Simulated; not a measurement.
# Mg on Cu(100): change of the work function, part 3 of 3

How does Mg on the hollow site change the work function of Cu(100) as the layer fills?

Plane-wave DFT, PBE, built-in PAW.

So far, work function, upper face (eV): step 2 (the clean slab) 4.57; step 3 (37 atoms, coverage 0.111 ML, cell 3x3) 3.61.

## (4) Adsorbate added, k-mesh 6×6×1, coverage 0.25 ML

System of this step: Mg/Cu(100). The cell holds 17 atoms: 16 Cu and 1 Mg. Its edges and angles: a = 5.105 Å, b = 5.105 Å, c = 25.574 Å, α = 90.0°, β = 90.0°, γ = 90.0°. Vacuum lies along c.

Another coverage, to see how the dipoles act on each other as their distance changes.

The input, input.yaml:

```yaml
crystal:
  lattice:
    - [5.1053109602, 0.0, 0.0]
    - [0.0, 5.1053109602, 0.0]
    - [0.0, 0.0, 25.5740669892]
  atoms:
    - { symbol: Cu, position: [0.25, 0.25, 0.3519189968] }
    - { symbol: Cu, position: [0.0, 0.0, 0.4224983068] }
    - { symbol: Cu, position: [0.25, 0.25, 0.4943026828] }
    - { symbol: Cu, position: [0.0, 0.0, 0.5637730383] }
    - { symbol: Cu, position: [0.25, 0.75, 0.3519189968] }
    - { symbol: Cu, position: [0.0, 0.5, 0.4224983068] }
    - { symbol: Cu, position: [0.25, 0.75, 0.4943026828] }
    - { symbol: Cu, position: [0.0, 0.5, 0.5637730383] }
    - { symbol: Cu, position: [0.75, 0.25, 0.3519189968] }
    - { symbol: Cu, position: [0.5, 0.0, 0.4224983068] }
    - { symbol: Cu, position: [0.75, 0.25, 0.4943026828] }
    - { symbol: Cu, position: [0.5, 0.0, 0.5637730383] }
    - { symbol: Cu, position: [0.75, 0.75, 0.3519189968] }
    - { symbol: Cu, position: [0.5, 0.5, 0.4224983068] }
    - { symbol: Cu, position: [0.75, 0.75, 0.4943026828] }
    - { symbol: Cu, position: [0.5, 0.5, 0.5637730383] }
    - { symbol: Mg, position: [0.25, 0.25, 0.6480810032] }
kpoints:
  mp_grid: { grid: [6, 6, 1] }
hamiltonian:
  xc: pbe
scf:
  occupations: { method: fermi_dirac, width: 0.1 }
  convergence: { dr2_threshold: 1.0e-08 }
efield:
  axis: 3
  dipole_correction: true
  ramp_position: 0.97
  ramp_width: 0.06
relax:
  f_tol: 0.02
  max_steps: 60
  constraints: [{ sites: [0, 1, 4, 5, 8, 9, 12, 13] }]
output:
  dos: { projected: true, e_range: [-8, 4] }
  write_potential: true
  write_density: true
  volumetric_format: npy
  elf: true
```

The run is started by

```
$ dft run input.yaml --threads 4 --pin off --max-ram 16384MiB --backend cpu --events-out ev --progress --plain --runs-dir out
```

Numbers of over 12 decimals in the logs are rounded to 6 here.

Output:

```text
[...]
Crystal: 17 atoms, lattice volume = 666.568 Å³
Basis set: ecut = 420 eV, 12989 PW (Γ), exchange–correlation on 72×72×360 points (8 copies of the dense FFT grid, shifted against one another)
Bands: 189, of which v1, the nominal top of the filled ones, is band 157 counted from 1 (156 counted from 0)
Symmetry: 8 space group operations
[...]
k-points: 10 of 36
[...]
SCF iter   1: F=—  HF=-107921.819406 eV  |F-HF|=—  |Δ(HF+E_count)|=         —  Δρ=1.84e-3  dr2=9.73e-2  ethr=1.77e-3  p=0.206 e·Å  D=5.58e-2 V/Å  ΔV_dip=-1.43 eV  dr2_dipole=1.96e-2  V_vac-E_F(+/−)=3.04/4.47 eV  ⟨swp⟩=8.3  Hψ=8231  notcnv=0  defer=121
[...]
SCF iter  13: F=-107921.835255 eV  HF=-107921.835255 eV  |F-HF|=2.53e-8  |Δ(HF+E_count)|=   5.50e-8  Δρ=5.66e-7  dr2=2.28e-9  ethr=3.18e-12  p=0.179 e·Å  D=4.86e-2 V/Å  ΔV_dip=-1.24 eV  dr2_dipole=2.01e-10  V_vac-E_F(+/−)=3.27/4.51 eV  ⟨swp⟩=19.1  Hψ=15704  notcnv=0
SCF 1 converged in 13 iterations: F = -107921.835255 eV  dr2 = 2.28e-9
[...]
relax step   1: F+E_penalty+E_count = -107921.83525475 eV  Δ(F+E_penalty+E_count) = +0.000e0 eV  max|allowed force component| = 6.407e-1 eV/Å  Δτ_max = 0.0000 Å  (13 SCF iters, accepted)
[...]
SCF iter  11: F=-107921.907202 eV  HF=-107921.907202 eV  |F-HF|=1.76e-8  |Δ(HF+E_count)|=   5.55e-8  Δρ=1.01e-6  dr2=6.69e-9  ethr=3.18e-12  p=0.188 e·Å  D=5.10e-2 V/Å  ΔV_dip=-1.30 eV  dr2_dipole=1.18e-10  V_vac-E_F(+/−)=3.21/4.51 eV  ⟨swp⟩=14.5  Hψ=13564  notcnv=0
SCF 2 converged in 11 iterations: F = -107921.907202 eV  dr2 = 6.69e-9
relax step   2: F+E_penalty+E_count = -107921.90720172 eV  Δ(F+E_penalty+E_count) = -7.195e-2 eV  max|allowed force component| = 3.140e-1 eV/Å  Δτ_max = 0.1297 Å  (11 SCF iters, accepted)
SCF iter   1: F=—  HF=-107921.931161 eV  |F-HF|=—  |Δ(HF+E_count)|=         —  Δρ=1.47e-3  dr2=1.42e-2  ethr=3.95e-5  p=0.188 e·Å  D=5.10e-2 V/Å  ΔV_dip=-1.30 eV  dr2_dipole=5.31e-7  V_vac-E_F(+/−)=3.22/4.52 eV  ⟨swp⟩=6.2  Hψ=6693  notcnv=0  defer=164
[...]
SCF iter  11: F=-107921.927225 eV  HF=-107921.927225 eV  |F-HF|=2.39e-8  |Δ(HF+E_count)|=   4.47e-8  Δρ=9.47e-7  dr2=5.00e-9  ethr=3.18e-12  p=0.195 e·Å  D=5.30e-2 V/Å  ΔV_dip=-1.35 eV  dr2_dipole=3.01e-12  V_vac-E_F(+/−)=3.17/4.52 eV  ⟨swp⟩=13.8  Hψ=13397  notcnv=0
SCF 3 converged in 11 iterations: F = -107921.927225 eV  dr2 = 5.00e-9
[...]
relax step   3: F+E_penalty+E_count = -107921.92722466 eV  Δ(F+E_penalty+E_count) = -2.002e-2 eV  max|allowed force component| = 1.360e-1 eV/Å  Δτ_max = 0.1204 Å  (11 SCF iters, accepted)
[...]
relax step   4: F+E_penalty+E_count = -107921.92970739 eV  Δ(F+E_penalty+E_count) = -2.483e-3 eV  max|allowed force component| = 3.483e-2 eV/Å  Δτ_max = 0.0395 Å  (10 SCF iters, accepted)
SCF iter   1: F=—  HF=-107921.930019 eV  |F-HF|=—  |Δ(HF+E_count)|=         —  Δρ=2.14e-4  dr2=1.77e-4  ethr=3.74e-7  p=0.194 e·Å  D=5.26e-2 V/Å  ΔV_dip=-1.35 eV  dr2_dipole=1.13e-5  V_vac-E_F(+/−)=3.17/4.52 eV  ⟨swp⟩=3.5  Hψ=4218  notcnv=0  defer=135
[...]
SCF iter   8: F=-107921.929983 eV  HF=-107921.929983 eV  |F-HF|=5.36e-9  |Δ(HF+E_count)|=   3.81e-8  Δρ=9.38e-7  dr2=8.15e-9  ethr=3.18e-12  p=0.194 e·Å  D=5.27e-2 V/Å  ΔV_dip=-1.35 eV  dr2_dipole=1.82e-9  V_vac-E_F(+/−)=3.17/4.52 eV  ⟨swp⟩=10.5  Hψ=13836  notcnv=0
SCF 5 converged in 8 iterations: F = -107921.929983 eV  dr2 = 8.15e-9
relax step   5: F+E_penalty+E_count = -107921.92998296 eV  Δ(F+E_penalty+E_count) = -2.756e-4 eV  max|allowed force component| = 3.602e-3 eV/Å  Δτ_max = 0.0073 Å  (8 SCF iters, accepted)
[...]
SCF converged after 8 iterations
Free energy (F): -107921.929983 eV
[...]
Internal energy: -107921.712804 eV  (E = F + TS)
E sigma→0 (E₀):  -107921.821394 eV
Entropy (-TS):   -0.217179 eV (-12.775 meV/atom)
Fermi energy:    2.354490 eV
Dipole field:    D = 0.052637 V/Å  (p = 0.193899 e·Å, saw-weighted, corrected)
Work function:   Φ+ = 3.1746 eV   Φ− = 4.5207 eV
[...]
--- Forces (eV/Å), atoms counted from 1 ---
  atom   1  Cu     0.00000000     0.00000000     0.12592858
  atom   2  Cu    -0.00512943    -0.00512943    -0.11961328
  atom   3  Cu    -0.00000000     0.00000000     0.00360194
  atom   4  Cu    -0.00035380    -0.00035380    -0.00020716
  atom   5  Cu     0.00000000     0.00000000     0.12639585
  atom   6  Cu    -0.00512943     0.00512943    -0.11961328
  atom   7  Cu     0.00000000     0.00000000    -0.00036671
  atom   8  Cu    -0.00035380     0.00035380    -0.00020716
  atom   9  Cu    -0.00000000     0.00000000     0.12639585
  atom  10  Cu     0.00512943    -0.00512943    -0.11961328
  atom  11  Cu     0.00000000     0.00000000    -0.00036671
  atom  12  Cu     0.00035380    -0.00035380    -0.00020716
  atom  13  Cu     0.00000000     0.00000000     0.09935712
  atom  14  Cu     0.00512943     0.00512943    -0.11961328
  atom  15  Cu     0.00000000     0.00000000    -0.00213676
  atom  16  Cu     0.00035380     0.00035380    -0.00020716
  atom  17  Mg    -0.00000000     0.00000000     0.00046035
  max |Σ_I F_I| component: 1.22e-5 eV/Å
--- Band table (eV; the first three rows and the last of 10) ---
  k-point 0: bands = [... 153 lower, 1.9316, 1.9316, 2.0037, 2.1216, 2.2030, 2.3254, 2.3254, 2.6008, ... 28 higher]
  k-point 1: bands = [... 153 lower, 1.2325, 2.1708, 2.2327, 2.2507, 2.3404, 2.5883, 2.8393, 3.6061, ... 28 higher]
  k-point 2: bands = [... 153 lower, 1.4691, 1.8597, 2.5554, 2.5763, 3.0882, 3.2200, 3.3183, 3.6095, ... 28 higher]
  k-point 9: bands = [... 153 lower, 1.0845, 1.0845, 1.1482, 1.9806, 2.3227, 2.3227, 2.5151, 3.2838, ... 28 higher]
--- Relaxed structure (5 steps of the walk, 5 accepted, 0 SCFs on fresh bases) ---
  F+E_penalty+E_count = -107921.92998296 eV   max|allowed force component| = 3.602e-3 eV/Å
  atoms:
    - { symbol: Cu, position: [0.25, 0.25, 0.3519189968] }
    - { symbol: Cu, position: [0.0, 0.0, 0.422498] }
    - { symbol: Cu, position: [0.25, 0.25, 0.493754] }
    - { symbol: Cu, position: [-0.00221544, -0.00221544, 0.564949] }
    - { symbol: Cu, position: [0.25, 0.750000, 0.3519189968] }
    - { symbol: Cu, position: [0.0, 0.5, 0.422498] }
    - { symbol: Cu, position: [0.25, 0.750000, 0.494235] }
    - { symbol: Cu, position: [-0.00221544, 0.502215, 0.564949] }
    - { symbol: Cu, position: [0.750000, 0.25, 0.3519189968] }
    - { symbol: Cu, position: [0.5, 0.0, 0.422498] }
    - { symbol: Cu, position: [0.750000, 0.25, 0.494235] }
    - { symbol: Cu, position: [0.502215, -0.00221544, 0.564949] }
    - { symbol: Cu, position: [0.750000, 0.750000, 0.3519189968] }
    - { symbol: Cu, position: [0.5, 0.5, 0.422498] }
    - { symbol: Cu, position: [0.750000, 0.750000, 0.494294] }
    - { symbol: Cu, position: [0.502215, 0.502215, 0.564949] }
    - { symbol: Mg, position: [0.25, 0.25, 0.639560] }
```

The job ended after 4.2 min (4 threads of Arm Neoverse V1, shared host; peak memory 3.2 GiB).

Relaxation path:

```
step  energy less that of the first step (eV)  largest force component (eV/Å)
   1                                   0.0000                          0.6407
   2                                  -0.0719                          0.3140
   3                                  -0.0920                          0.1360
   4                                  -0.0945                          0.0348
   5                                  -0.0947                          0.0036
```

The run keeps the 8 symmetry operations that it works with, so distortions that break them were not tested.

The atoms that moved most (Å):

```
atom      dx      dy      dz  length
Mg17   0.000   0.000  -0.218   0.218
 Cu4  -0.011  -0.011   0.030   0.034
Cu12   0.011  -0.011   0.030   0.034
 Cu8  -0.011   0.011   0.030   0.034
Cu16   0.011   0.011   0.030   0.034
 Cu3   0.000   0.000  -0.014   0.014
```

The relaxed structure:

```xyz
17
Lattice="5.1053 0.0000 0.0000 0.0000 5.1053 0.0000 0.0000 0.0000 25.5741" Properties=species:S:1:pos:R:3
Cu    1.2763    1.2763    9.0000
Cu    0.0000    0.0000   10.8050
Cu    1.2763    1.2763   12.6273
Cu   -0.0113   -0.0113   14.4480
Cu    1.2763    3.8290    9.0000
Cu    0.0000    2.5527   10.8050
Cu    1.2763    3.8290   12.6396
Cu   -0.0113    2.5640   14.4480
Cu    3.8290    1.2763    9.0000
Cu    2.5527    0.0000   10.8050
Cu    3.8290    1.2763   12.6396
Cu    2.5640   -0.0113   14.4480
Cu    3.8290    3.8290    9.0000
Cu    2.5527    2.5527   10.8050
Cu    3.8290    3.8290   12.6411
Cu    2.5640    2.5640   14.4480
Mg    1.2763    1.2763   16.3562
```

This step gave:

* energy at zero smearing: -107921.8214 eV
* work function, upper face: 3.175 eV
* work function, lower face: 4.521 eV
* dipole along the normal: 0.1939 e·Å
* step between the vacuum levels: -1.346 eV

The density of states has structure finer than the step of the table below, so its rows give means over 0.5 eV, whole bins alone (the curve runs from -8 to 1.98 eV). Peaks (eV: height): -2.83: 88.3, -2.71: 92.8, -2.35: 101, -2.14: 79.2, -1.95: 81.2, -1.71: 94.4, -1.50: 98.0.

The density of states by energy, zero at the Fermi level; means over each step:

energy (eV), density of states (states/eV a cell) and a bar:
```
     -7.5          1 
     -7.0          3 #
     -6.5          2 
     -6.0          3 #
     -5.5          4 #
     -5.0          8 ###
     -4.5         17 #######
     -4.0         32 #############
     -3.5         35 ###############
     -3.0         54 #######################
     -2.5         60 ##########################
     -2.0         70 ##############################
     -1.5         51 ######################
     -1.0          8 ###
     -0.5          6 ##
      0.0          7 ###
      0.5          5 ##
      1.0          5 ##
      1.5          7 ##
```

Projected DOS per atom over height of the atomic layer and energy from the Fermi level. Layers: Cu4 Cu4 Cu4 Cu4 Mg from below.

Ten even steps from '0' (0.00 states/eV) to '9' (5.65 states/eV), each cell a mean:
```
00000
00000
00000
00000
00000
00000
00000
53320
96780
85580
55670
35450
23330
14420
02210
00100
00000
00000
00000
00000
00000
00000
```
Columns: height of the atomic layer (Å) from 9 to 16.4; rows upwards: energy from the Fermi level (eV) from -7.96 to 1.95.

Electrostatic potential energy in the ca plane at fractional y = 0.250, with atoms of Cu and Mg within 0.2 Å of it. With pseudopotentials it is smooth inside the atoms' cores, unlike the true potential.

Ten even steps from '0' (-52 eV) to '9' (6 eV), each cell a mean:
```
99988899999998889999999999999999999999999999
99853479999985347999999999999999999999999999
99610048999961004899999999999999999999999999
99610048999961003899999999999999999999999999
99731269999973125999999999999999999999999999
99976789999997668999999999999999999999999999
99999999999999999999999999999999999999999999
99988899999998889999999888899999999999999999
99853479999985347999998744789999999999999999
99610048999961004899998300379999999999999999
99610048999951003899997200378999999999999999
99731269999973126999998522589999999999999999
99976789999997678999999877889999999999999999
99999999999999999999999998999999999999999999
```
Columns run along c (16.0 Å, from fractional 0.29 to 0.92 of the cell; values clipped at the 3rd and 97th percentile), rows up along a (5.1 Å). Atoms in or near the plane, at fractional coordinates: Cu at (0.35, 0.25), Cu at (0.49, 0.25), Cu at (0.35, 0.75), Cu at (0.49, 0.75), Mg at (0.64, 0.25).

ELF in the ca plane at fractional y = 0.250, with atoms of Cu and Mg within 0.2 Å of it. It is the smooth field of the valence electrons, not physical close to the nuclei.

Ten even steps from '0' (0.00) to '9' (0.91), each cell a mean:
```
12221222222322112222233455566532100000000000
11122212222212221222223333332110000000000000
11237521222213752122222211110000000000000000
11248621222224862122222111100000000000000000
11124322222212432222222222211000000000000000
11112122222221212222223444444321000000000000
12222223222332222322234544577753200000000000
12221222222322112222234210158987421000000000
11122212222212221222332123117998642000000000
11237521222223752122331334305999752100000000
11248621222224862122331333304999752100000000
11124322222212432222331244206999742000000000
11112122222221212222333111038997531000000000
12222223222332222322234432468875310000000000
```
Columns run along c (16.0 Å, from fractional 0.29 to 0.92 of the cell), rows up along a (5.1 Å). Atoms in or near the plane, at fractional coordinates: Cu at (0.35, 0.25), Cu at (0.49, 0.25), Cu at (0.35, 0.75), Cu at (0.49, 0.75), Mg at (0.64, 0.25).

Valence density in the ca plane at fractional y = 0.250, with atoms of Cu and Mg within 0.2 Å of it. It is the smooth field of the valence electrons, not physical close to the nuclei.

Values in e/Å³, 8 rows by 16 columns, each cell a mean:
```
 0  1  0  0  0  1  0  0  0  0  0  0  0  0  0  0
 0 20  3  0  2 21  0  0  0  0  0  0  0  0  0  0
 0 11  2  0  1 12  0  0  0  0  0  0  0  0  0  0
 0  0  0  0  0  0  0  0  0  0  0  0  0  0  0  0
 0  1  0  0  0  1  0  0  0  0  0  0  0  0  0  0
 0 20  3  0  2 21  0  0  5  7  0  0  0  0  0  0
 0 11  2  0  1 12  0  0  3  4  0  0  0  0  0  0
 0  0  0  0  0  0  0  0  0  0  0  0  0  0  0  0
```
Columns run along c (16.0 Å, from fractional 0.29 to 0.92 of the cell), rows up along a (5.1 Å). Atoms in or near the plane, at fractional coordinates: Cu at (0.35, 0.25), Cu at (0.49, 0.25), Cu at (0.35, 0.75), Cu at (0.49, 0.75), Mg at (0.64, 0.25).

The relaxation took 5 steps and lowered the energy by 0.095 eV; the largest force on the free atoms ends at 0.0036 eV/Å.

By hand: a sheet of dipoles makes a step −p/(ε₀A) in the electron's potential. With e/ε₀ = 180.95 V·Å, p = 0.1939 e·Å and A = 26.06 Å², that is −180.95 × (0.1939) / 26.06 = -1.346 eV, and the two vacuum levels of the run differ by -1.346 eV.

The covered face has 3.17 eV, -1.40 eV against the clean one; the bare back face has moved by -0.06 eV, a measure of how thin the slab is.

## (5) Adsorbate added, k-mesh 6×6×1, coverage 0.5 ML

System of this step: Mg/Cu(100). The cell holds 18 atoms: 16 Cu and 2 Mg. Cell: a = 5.105 Å, b = 5.105 Å, c = 25.574 Å, α = 90.0°, β = 90.0°, γ = 90.0°. Vacuum lies along c.

Another coverage, to see how the dipoles act on each other as their distance changes.

input.yaml, as its differences from that of step 4:

```diff
@@ -23,2 +23,3 @@
     - { symbol: Mg, position: [0.25, 0.25, 0.6480810032] }
+    - { symbol: Mg, position: [0.75, 0.75, 0.6480810032] }
 kpoints:
```

Output:

```text
[...]
Crystal: 18 atoms, lattice volume = 666.568 Å³
Basis set: ecut = 420 eV, 12989 PW (Γ), exchange–correlation on 72×72×360 points (8 copies of the dense FFT grid, shifted against one another)
Bands: 195, of which v1, the nominal top of the filled ones, is band 162 counted from 1 (161 counted from 0)
Symmetry: 16 space group operations
[...]
- { symbol: Cu, position: [0, 0.5, 0.565379] }
[...]
- { symbol: Cu, position: [0.750000, 0.750000, 0.3519189968] }
    - { symbol: Cu, position: [0.5, 0.5, 0.422498] }
    - { symbol: Cu, position: [0.750000, 0.750000, 0.493922] }
    - { symbol: Cu, position: [0.5, 0.5, 0.565379] }
    - { symbol: Mg, position: [0.25, 0.25, 0.643126] }
    - { symbol: Mg, position: [0.750000, 0.750000, 0.643126] }
[key lines of the parts left out:]
SCF converged after 8 iterations
Free energy (F): -109846.342117 eV
Fermi energy:    2.612517 eV
Dipole field:    D = 0.044055 V/Å  (p = 0.162284 e·Å, saw-weighted, corrected)
Work function:   Φ+ = 3.4269 eV   Φ− = 4.5536 eV
```

The job ended after 4.2 min (4 threads; peak memory 3.3 GiB).

Relaxation path:

```
step  energy less that of the first step (eV)  largest force component (eV/Å)
   1                                   0.0000                          0.4304
   2                                  -0.0685                          0.2179
   3                                  -0.0905                          0.0733
   4                                  -0.0919                          0.0293
   5                                  -0.0922                          0.0031
```

Forces are held to the 16 operations that the run works with; a distortion that breaks them can't arise in this run.

The atoms that moved most (Å):

```
atom     dx     dy      dz  length
Mg18  0.000  0.000  -0.127   0.127
Mg17  0.000  0.000  -0.127   0.127
 Cu4  0.000  0.000   0.041   0.041
 Cu8  0.000  0.000   0.041   0.041
Cu16  0.000  0.000   0.041   0.041
Cu12  0.000  0.000   0.041   0.041
 Cu3  0.000  0.000  -0.010   0.010
Cu15  0.000  0.000  -0.010   0.010
```

The relaxed structure:

```cif
data_structure
_symmetry_space_group_name_H-M 'P 1'
_symmetry_Int_Tables_number 1
_cell_length_a 5.1053
_cell_length_b 5.1053
_cell_length_c 25.5741
_cell_angle_alpha 90.000
_cell_angle_beta 90.000
_cell_angle_gamma 90.000
_cell_volume 666.57
loop_
_atom_site_label
_atom_site_type_symbol
_atom_site_fract_x
_atom_site_fract_y
_atom_site_fract_z
_atom_site_occupancy
Cu1 Cu 0.25000 0.25000 0.35192 1
Cu2 Cu 0.00000 0.00000 0.42250 1
Cu3 Cu 0.25000 0.25000 0.49392 1
Cu4 Cu 0.00000 0.00000 0.56538 1
Cu5 Cu 0.25000 0.75000 0.35192 1
Cu6 Cu 0.00000 0.50000 0.42250 1
Cu7 Cu 0.25000 0.75000 0.49422 1
Cu8 Cu 0.00000 0.50000 0.56538 1
Cu9 Cu 0.75000 0.25000 0.35192 1
Cu10 Cu 0.50000 0.00000 0.42250 1
Cu11 Cu 0.75000 0.25000 0.49422 1
Cu12 Cu 0.50000 0.00000 0.56538 1
Cu13 Cu 0.75000 0.75000 0.35192 1
Cu14 Cu 0.50000 0.50000 0.42250 1
Cu15 Cu 0.75000 0.75000 0.49392 1
Cu16 Cu 0.50000 0.50000 0.56538 1
Mg17 Mg 0.25000 0.25000 0.64313 1
Mg18 Mg 0.75000 0.75000 0.64313 1
```

The relaxation took 5 steps and lowered the energy by 0.092 eV; the largest force on the free atoms ends at 0.0031 eV/Å.

The covered face has 3.43 eV, -1.14 eV against the clean one; the bare back face has moved by -0.03 eV, a measure of how thin the slab is.

## (6) Work function against coverage

This step: plane-wave DFT, PBE, built-in PAW; work function against coverage.

The runs are now put side by side.

This step gave:

```
work function of the clean face     : 4.571 eV
largest change of the work function : -1.396 eV
```

Table of work function of the covered face by coverage:

```
coverage (adsorbates/nm²)  work function of the covered face (eV)
                     0.00                                    4.57
                     1.71                                    3.61
                     3.84                                    3.17
                     7.67                                    3.43
```

The dipole per adsorbate comes from the change of the cell's dipole. Coverage, by row:

```
coverage (1/nm²)  coverage (ML)  work function (eV)  change (eV)  dipole per adsorbate, positive end outwards (debye)  mean height of the added atoms over the highest substrate atom (Å)
           1.705         0.1111               3.614      -0.9569                                                1.382                                                               1.904
           3.837           0.25               3.175       -1.396                                                0.924                                                               1.908
           7.673            0.5               3.427       -1.144                                                0.386                                                               1.988
```

## (7) Summary of results

| Item | Value |
| --- | --- |
| work function of the clean face | 4.57 eV |
| work function at 0.11 ML | 3.61 eV |
| work function at 0.25 ML | 3.17 eV |
| work function at 0.5 ML | 3.43 eV |
| dipole per adsorbate at 0.11 ML, positive end outwards | 1.38 D |

In words: Mg lowers the work function of Cu(100) at the lowest coverage, by 0.96 eV: the adsorbate layer has its positive end outwards. The dipole per adsorbate falls from 1.38 to 0.39 D as the layer fills. Neighbouring dipoles depolarise each other, and heights and bonding change with coverage too. The work function passes a minimum near 0.25 ML among the coverages run and rises again. The slab has 4 layers, at the tabulated experimental lattice constant, one starting site was run, and quantum-size effects of a slab this thin can reach one or two tenths of an eV.

[Logs are printed without paths, hosts, clocks, repeated set-up lines and the standing remarks that a program may print on its own settings, such as how far it seeks lower states.]

[Hosts, paths, dates, database ids (printed as entryN), source tags and the programs' standing remarks are cut or masked in the printed files.]

[Maps of the electrostatic potential energy from the program leave out the sawtooth potential of an applied field or a dipole correction, so their vacuum need not be flat; planar profiles and work functions include it.]
